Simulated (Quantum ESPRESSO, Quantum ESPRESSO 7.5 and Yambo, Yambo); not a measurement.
# Sc2CCl2 (MXene monolayer): G0W0 with Yambo, start to end

Wanted: ground state, empty states, screening and self-energy for Sc2CCl2 (MXene monolayer).

Method: PBE and many-body steps on it, plane waves, in Quantum ESPRESSO 7.5 and Yambo 5.3.0.

## Step 1: Set-up

The cell holds 5 atoms: 1 C, 2 Sc and 2 Cl. Its edges and angles: a = 3.446 Å, b = 3.446 Å, c = 18.000 Å, α = 90.0°, β = 90.0°, γ = 120.0°. Vacuum lies along c.

As a file:

```cif
data_structure
_symmetry_space_group_name_H-M 'P 1'
_symmetry_Int_Tables_number 1
_cell_length_a 3.4457
_cell_length_b 3.4457
_cell_length_c 18.0000
_cell_angle_alpha 90.000
_cell_angle_beta 90.000
_cell_angle_gamma 120.000
_cell_volume 185.08
loop_
_atom_site_label
_atom_site_type_symbol
_atom_site_fract_x
_atom_site_fract_y
_atom_site_fract_z
_atom_site_occupancy
C1 C 0.00000 0.00000 0.50000 1
Sc2 Sc 0.33333 0.66667 0.56832 1
Sc3 Sc 0.66667 0.33333 0.43168 1
Cl4 Cl 0.66667 0.33333 0.66111 1
Cl5 Cl 0.33333 0.66667 0.33889 1
```

The structure was relaxed with PBE. The runs that relaxed it are not among those shown.

## Step 2: Ground state

This step: Quantum ESPRESSO 7.5; DFT, PBE, plane waves, norm-conserving pseudopotentials.

The ground-state density comes first.

pw.in reads:

```
&control
  calculation = 'scf'
  prefix = 'x'
  outdir = 'o'
  pseudo_dir = 'pseudo'
/
&system
  ibrav = 0
  nat = 5
  ntyp = 3
  ecutwfc = 74.0
  nbnd = 26
  force_symmorphic = .true.
/
&electrons
  conv_thr = 1e-10
  electron_maxstep = 80
  mixing_beta = 0.5
/
ATOMIC_SPECIES
  C 12.011 C.upf
  Sc 44.956 Sc.upf
  Cl 35.45 Cl.upf
CELL_PARAMETERS angstrom
  3.4457091120 0.0000000000 0.0000000000
  -1.7228545560 2.9840716250 0.0000000000
  0.0000000000 0.0000000000 18.0000000000
ATOMIC_POSITIONS crystal
  C 0.0000000000 0.0000000000 0.5000000000
  Sc 0.3333333333 0.6666666667 0.5683236411
  Sc 0.6666666667 0.3333333333 0.4316763589
  Cl 0.6666666667 0.3333333333 0.6611127467
  Cl 0.3333333333 0.6666666667 0.3388872533
K_POINTS automatic
  12 12 1 0 0 0
```

On the command line:

```bash
OMP_NUM_THREADS=1 mpirun -n 4 pw.x -nk 4 -in pw.in > pw.out
```

What it wrote:

```text
Program PWSCF v.7.5 starts

     This program is part of the open-source Quantum ESPRESSO suite
     for quantum simulation of materials; please cite
         "P. Giannozzi et al., J. Phys.:Condens. Matter 21 395502 (2009);
         "P. Giannozzi et al., J. Phys.:Condens. Matter 29 465901 (2017);
         "P. Giannozzi et al., J. Chem. Phys. 152 154105 (2020);
     in publications or presentations arising from this work. More details at
     Message from routine setup:
     using ibrav=0 with symmetry is DISCOURAGED, use correct ibrav instead

     G-vector sticks info

     bravais-lattice index     =            0
     lattice parameter (alat)  =       6.5114  a.u.
     unit-cell volume          =    1248.9842 (a.u.)^3
     number of atoms/cell      =            5
     number of atomic types    =            3
     number of electrons       =        40.00
     number of Kohn-Sham states=           26
     kinetic-energy cutoff     =      74.0000  Ry
     charge density cutoff     =     296.0000  Ry
     scf convergence threshold =      1.0E-10
     mixing beta               =       0.5000
     number of iterations used =            8  plain     mixing
     Exchange-correlation= PBE
                           (   1   4   3   4   0   0   0)

     celldm(1)=   6.511447  celldm(2)=   0.000000  celldm(3)=   0.000000
     celldm(4)=   0.000000  celldm(5)=   0.000000  celldm(6)=   0.000000

     crystal axes: (cart. coord. in units of alat)
               a(1) = (   1.000000   0.000000   0.000000 )
               a(2) = (  -0.500000   0.866025   0.000000 )
               a(3) = (   0.000000   0.000000   5.223888 )

     reciprocal axes: (cart. coord. in units 2 pi/alat)
               b(1) = (  1.000000  0.577350 -0.000000 )
               b(2) = (  0.000000  1.154701  0.000000 )
               b(3) = (  0.000000 -0.000000  0.191428 )
     Pseudo is Norm-conserving + core correction, Zval =  4.0
     Generated using ONCVPSP code by D. R. Hamann
     Using radial grid of 1248 points,  4 beta functions with:
     Pseudo is Norm-conserving + core correction, Zval = 11.0
     Generated using ONCVPSP code by D. R. Hamann
     Using radial grid of 1662 points,  6 beta functions with:
     Pseudo is Norm-conserving + core correction, Zval =  7.0
     Generated using ONCVPSP code by D. R. Hamann
     Using radial grid of 1028 points,  6 beta functions with:
     C                 4.00    12.01100     C ( 1.00)
     Sc               11.00    44.95600     Sc( 1.00)
     Cl                7.00    35.45000     Cl( 1.00)

     12 Sym. Ops., with inversion, found

   Cartesian axes

     site n.     atom                  positions (alat units)
         1        C      tau(   1) = (   0.0000000   0.0000000   2.6119442  )
         2        Sc     tau(   2) = (  -0.0000000   0.5773503   2.9688593  )
         3        Sc     tau(   3) = (   0.5000000   0.2886751   2.2550291  )
         4        Cl     tau(   4) = (   0.5000000   0.2886751   3.4535792  )
         5        Cl     tau(   5) = (  -0.0000000   0.5773503   1.7703092  )

     number of k points=    19
                       cart. coord. in units 2pi/alat
        k(    1) = (   0.0000000   0.0000000   0.0000000), wk =   0.0138889
        k(    2) = (   0.0000000   0.0962250   0.0000000), wk =   0.0833333
        k(    3) = (   0.0000000   0.1924501   0.0000000), wk =   0.0833333
        k(    4) = (   0.0000000   0.2886751   0.0000000), wk =   0.0833333
        k(    5) = (   0.0000000   0.3849002   0.0000000), wk =   0.0833333
        k(    6) = (   0.0000000   0.4811252   0.0000000), wk =   0.0833333
        k(    7) = (   0.0000000  -0.5773503   0.0000000), wk =   0.0416667
        k(    8) = (   0.0833333   0.1443376   0.0000000), wk =   0.0833333
        k(    9) = (   0.0833333   0.2405626   0.0000000), wk =   0.1666667
        k(   10) = (   0.0833333   0.3367877   0.0000000), wk =   0.1666667
     [... 7 further rows ...]
        k(   18) = (   0.2500000   0.5292377   0.0000000), wk =   0.1666667
        k(   19) = (   0.3333333   0.5773503   0.0000000), wk =   0.0277778

     Dense  grid:   107305 G-vectors     FFT dimensions: (  36,  36, 192)

     Initial potential from superposition of free atoms

     starting charge      39.9947, renormalised to      40.0000
     Starting wfcs are   32 randomized atomic wfcs

     per-process dynamical memory:    96.8 Mb

     Self-consistent Calculation

     iteration #  1     ecut=    74.00 Ry     beta= 0.50

     total energy              =    -271.15910497 Ry
     estimated scf accuracy    <       1.41922933 Ry

     iteration #  2     ecut=    74.00 Ry     beta= 0.50

     total energy              =    -271.36641412 Ry
     estimated scf accuracy    <       2.29775771 Ry

     iteration #  3     ecut=    74.00 Ry     beta= 0.50

     total energy              =    -271.78266377 Ry
     estimated scf accuracy    <       0.02980976 Ry

     iteration #  4     ecut=    74.00 Ry     beta= 0.50

     total energy              =    -271.79275678 Ry
     estimated scf accuracy    <       0.02418826 Ry

     iteration #  5     ecut=    74.00 Ry     beta= 0.50

     total energy              =    -271.79354267 Ry
     estimated scf accuracy    <       0.00396815 Ry

     iteration #  6     ecut=    74.00 Ry     beta= 0.50

     total energy              =    -271.79544282 Ry
     estimated scf accuracy    <       0.00796990 Ry

     iteration #  7     ecut=    74.00 Ry     beta= 0.50

     total energy              =    -271.79398936 Ry
     estimated scf accuracy    <       0.00387510 Ry

     iteration #  8     ecut=    74.00 Ry     beta= 0.50

     total energy              =    -271.79501079 Ry
     estimated scf accuracy    <       0.00035862 Ry

     iteration #  9     ecut=    74.00 Ry     beta= 0.50

     total energy              =    -271.79508747 Ry
     estimated scf accuracy    <       0.00000096 Ry

     iteration # 10     ecut=    74.00 Ry     beta= 0.50

     total energy              =    -271.79508680 Ry
     estimated scf accuracy    <       0.00001995 Ry

     iteration # 11     ecut=    74.00 Ry     beta= 0.50

     total energy              =    -271.79509070 Ry
     estimated scf accuracy    <       0.00000034 Ry

     iteration # 12     ecut=    74.00 Ry     beta= 0.50

     total energy              =    -271.79509070 Ry
     estimated scf accuracy    <       0.00000008 Ry

     iteration # 13     ecut=    74.00 Ry     beta= 0.50

     total energy              =    -271.79509072 Ry
     estimated scf accuracy    <          2.5E-10 Ry

     iteration # 14     ecut=    74.00 Ry     beta= 0.50

     total energy              =    -271.79509072 Ry
     estimated scf accuracy    <          2.0E-09 Ry

     iteration # 15     ecut=    74.00 Ry     beta= 0.50

     total energy              =    -271.79509072 Ry
     estimated scf accuracy    <          1.2E-10 Ry

     iteration # 16     ecut=    74.00 Ry     beta= 0.50

     End of self-consistent calculation

          k = 0.0000 0.0000 0.0000 ( 13359 PWs)   bands (ev):

   -47.8717 -47.8265 -26.6680 -26.4081 -26.4042 -26.4042 -26.3624 -26.3624
   -14.9053 -14.8760  -8.2138  -3.9565  -3.0841  -1.8837  -1.8837  -1.7106
    -1.7106  -0.3294   0.5526   0.5526   3.0298   3.0298   3.3222   4.3952
     4.3965   4.5788

          k = 0.0000 0.0962 0.0000 ( 13375 PWs)   bands (ev):

   -47.8695 -47.8257 -26.6623 -26.4387 -26.4097 -26.3902 -26.3755 -26.3636
   -14.8698 -14.8434  -8.1608  -3.8824  -3.1315  -1.9965  -1.9600  -1.9013
    -1.7499  -0.2875   0.3255   0.4960   2.9074   3.1415   3.3853   4.3199
     4.4224   4.4440

          k = 0.0000 0.1925 0.0000 ( 13389 PWs)   bands (ev):

   -47.8634 -47.8236 -26.6474 -26.4881 -26.4238 -26.4133 -26.3825 -26.3676
   -14.7716 -14.7525  -8.0133  -3.6823  -3.2329  -2.5374  -2.3574  -1.9582
    -1.8562  -0.2460  -0.1102   0.3847   2.5551   3.4303   3.5689   4.2872
     4.4334   4.4977

          k = 0.0000 0.2887 0.0000 ( 13421 PWs)   bands (ev):

     [... further k-points ...]

     highest occupied, lowest unoccupied level (ev):     0.5526    1.4526

!    total energy              =    -271.79509072 Ry
     estimated scf accuracy    <          6.0E-12 Ry

     The total energy is the sum of the following terms:
     one-electron contribution =   -1241.93358469 Ry
     hartree contribution      =     624.90360314 Ry
     xc contribution           =     -54.73429575 Ry
     ewald contribution        =     399.96918658 Ry

     convergence has been achieved in  16 iterations

     XML data file, charge density, pseudopotentials, collected wavefunctions

=------------------------------------------------------------------------------=
   JOB DONE.
=------------------------------------------------------------------------------=
```

The job ended after 57 s (4 MPI ranks of Arm Neoverse V1, shared host; peak memory 0.63 GiB).

Numbers from this step:

| Quantity | Value |
| --- | --- |
| total energy | -3697.9606 eV |
| gap | 0.9001 eV |
| k of the valence top | 0, 0, 0 |
| k of the conduction bottom | 0, -0.5, 0 |
| least direct gap | 1.183 eV |

The gap is indirect, with the least direct gap 0.28 eV higher.

## Step 3: Bands along the symmetry lines

The cheap functional maps the bands first; the places of the edges decide which points the dearer methods must see.

pw.in: that of step 2 with these lines changed.

```diff
@@ -1,3 +1,3 @@
 &control
-  calculation = 'scf'
+  calculation = 'bands'
   prefix = 'x'
@@ -15,5 +15,6 @@
 &electrons
-  conv_thr = 1e-10
+  conv_thr = 1e-9
   electron_maxstep = 80
-  mixing_beta = 0.5
+  diago_full_acc = .true.
+  diago_thr_init = 5e-6
 /
@@ -33,3 +34,28 @@
   Cl 0.3333333333 0.6666666667 0.3388872533
-K_POINTS automatic
-  12 12 1 0 0 0
+K_POINTS crystal
+  25
+  0.00000000 0.00000000 0.00000000 1
+  0.06250000 0.00000000 0.00000000 1
+  0.12500000 0.00000000 0.00000000 1
+  0.18750000 0.00000000 0.00000000 1
+  0.25000000 0.00000000 0.00000000 1
+  0.31250000 0.00000000 0.00000000 1
+  0.37500000 0.00000000 0.00000000 1
+  0.43750000 0.00000000 0.00000000 1
+  0.50000000 0.00000000 0.00000000 1
+  0.47916667 0.04166667 0.00000000 1
+  0.45833333 0.08333333 0.00000000 1
+  0.43750000 0.12500000 0.00000000 1
+  0.41666666 0.16666666 0.00000000 1
+  0.39583333 0.20833333 0.00000000 1
+  0.37500000 0.25000000 0.00000000 1
+  0.35416666 0.29166666 0.00000000 1
+  0.33333333 0.33333333 0.00000000 1
+  0.29166666 0.29166666 0.00000000 1
+  0.25000000 0.25000000 0.00000000 1
+  0.20833333 0.20833333 0.00000000 1
+  0.16666666 0.16666666 0.00000000 1
+  0.12500000 0.12500000 0.00000000 1
+  0.08333333 0.08333333 0.00000000 1
+  0.04166667 0.04166667 0.00000000 1
+  0.00000000 0.00000000 0.00000000 1
```

What it wrote:

```text
[banner, memory and clock lines left out]
Program PWSCF v.7.5 starts

     Atomic positions and unit cell read from directory:
     o/x.save/

     Message from routine setup:
     using ibrav=0 with symmetry is DISCOURAGED, use correct ibrav instead

     G-vector sticks info

     bravais-lattice index     =            0
     lattice parameter (alat)  =       6.5114  a.u.
     unit-cell volume          =    1248.9842 (a.u.)^3
     number of atoms/cell      =            5
     number of atomic types    =            3
     number of electrons       =        40.00
     number of Kohn-Sham states=           26
     kinetic-energy cutoff     =      74.0000  Ry
     charge density cutoff     =     296.0000  Ry
     Exchange-correlation= PBE
                           (   1   4   3   4   0   0   0)

     celldm(1)=   6.511447  celldm(2)=   0.000000  celldm(3)=   0.000000
     celldm(4)=   0.000000  celldm(5)=   0.000000  celldm(6)=   0.000000

     crystal axes: (cart. coord. in units of alat)
               a(1) = (   1.000000   0.000000   0.000000 )
               a(2) = (  -0.500000   0.866025   0.000000 )
               a(3) = (   0.000000   0.000000   5.223888 )

     reciprocal axes: (cart. coord. in units 2 pi/alat)
               b(1) = (  1.000000  0.577350 -0.000000 )
               b(2) = (  0.000000  1.154701  0.000000 )
               b(3) = (  0.000000 -0.000000  0.191428 )
     Pseudo is Norm-conserving + core correction, Zval =  4.0
     Generated using ONCVPSP code by D. R. Hamann
     Using radial grid of 1248 points,  4 beta functions with:
     Pseudo is Norm-conserving + core correction, Zval = 11.0
     Generated using ONCVPSP code by D. R. Hamann
     Using radial grid of 1662 points,  6 beta functions with:
     Pseudo is Norm-conserving + core correction, Zval =  7.0
     Generated using ONCVPSP code by D. R. Hamann
     Using radial grid of 1028 points,  6 beta functions with:
     C                 4.00    12.01100     C ( 1.00)
     Sc               11.00    44.95600     Sc( 1.00)
     Cl                7.00    35.45000     Cl( 1.00)

     12 Sym. Ops., with inversion, found

   Cartesian axes

     site n.     atom                  positions (alat units)
         1        C      tau(   1) = (   0.0000000   0.0000000   2.6119442  )
         2        Sc     tau(   2) = (  -0.0000000   0.5773503   2.9688593  )
         3        Sc     tau(   3) = (   0.5000000   0.2886751   2.2550291  )
         4        Cl     tau(   4) = (   0.5000000   0.2886751   3.4535792  )
         5        Cl     tau(   5) = (  -0.0000000   0.5773503   1.7703092  )

     number of k points=    25
                       cart. coord. in units 2pi/alat
        k(    1) = (   0.0000000   0.0000000   0.0000000), wk =   0.0800000
        k(    2) = (   0.0625000   0.0360844   0.0000000), wk =   0.0800000
        k(    3) = (   0.1250000   0.0721688   0.0000000), wk =   0.0800000
[...]
[... 13 further rows ...]
        k(   24) = (   0.0416667   0.0721688   0.0000000), wk =   0.0800000
        k(   25) = (   0.0000000   0.0000000   0.0000000), wk =   0.0800000

     Dense  grid:   107305 G-vectors     FFT dimensions: (  36,  36, 192)

     The potential is recalculated from file :
     o/x.save/charge-density

     Starting wfcs are   32 randomized atomic wfcs

     Band Structure Calculation

     End of band structure calculation

          k = 0.0000 0.0000 0.0000 ( 13359 PWs)   bands (ev):

   -47.8717 -47.8265 -26.6680 -26.4081 -26.4042 -26.4042 -26.3624 -26.3624
   -14.9053 -14.8760  -8.2138  -3.9564  -3.0841  -1.8837  -1.8837  -1.7106
    -1.7106  -0.3294   0.5526   0.5527   3.0298   3.0298   3.3223   4.3948
     4.3950   4.4825

          k = 0.0625 0.0361 0.0000 ( 13379 PWs)   bands (ev):

[...]
4.4141   4.4583

          k = 0.1250 0.0722 0.0000 ( 13405 PWs)   bands (ev):

[...]
4.4285   4.4552

[...]
k = 0.0417 0.0722 0.0000 ( 13371 PWs)   bands (ev):

[...]
4.4094   4.4603

          k = 0.0000 0.0000 0.0000 ( 13359 PWs)   bands (ev):

[...]
-14.9053 -14.8760  -8.2138  -3.9564  -3.0841  -1.8837  -1.8837  -1.7106
    -1.7106  -0.3294   0.5526   0.5527   3.0298   3.0298   3.3223   4.3948
     4.3949   4.4825

     XML data file, pseudopotentials, collected wavefunctions
```

Run time: 18 s. Hardware: 4 MPI ranks; peak memory 0.46 GiB; 72 s of CPU time.

Numbers from this step:

```
gap                        : 0.9000 eV
k of the valence top       : 0, 0, 0
k of the conduction bottom : 0.5, 0, 0
least direct gap           : 1.183 eV
```

The gap is 0.900 eV, as in the run before at this level.

The electronic bands at the labelled points (eV, zero at the top of the highest filled band):

```
  point  band 17  band 18  band 19  band 20  band 21  band 22  band 23  band 24
      Γ    -2.26    -0.88     0.00     0.00     2.48     2.48     2.77     3.84
halfway    -2.55    -1.08    -0.76    -0.25     1.58     3.26     3.27     3.87
      M    -2.80    -1.79    -0.65    -0.28     0.90     3.83     4.19     4.43
halfway    -3.30    -1.71    -0.90    -0.59     1.78     3.71     3.97     4.07
      K    -3.43    -1.47    -1.47    -0.53     2.98     3.27     3.27     4.31
halfway    -2.78    -1.18    -0.76    -0.53     2.09     2.49     3.77     3.99
      Γ    -2.26    -0.88     0.00     0.00     2.48     2.48     2.77     3.84
```

(Continued in part 2 of 3.)

[Paths, hosts, dates, memory and timing lines, banners, echoed tables and standing remarks are left out of the program output.]

[Logs are printed without paths, hosts, clocks, repeated set-up lines and the standing remarks that a program may print on its own settings, such as how far it seeks lower states.]

[Runs of the session that timed out or met a known fault of the program may be left out.]

[Hosts, paths, dates, database ids (printed as entryN), source tags and the programs' standing remarks are cut or masked in the printed files.]
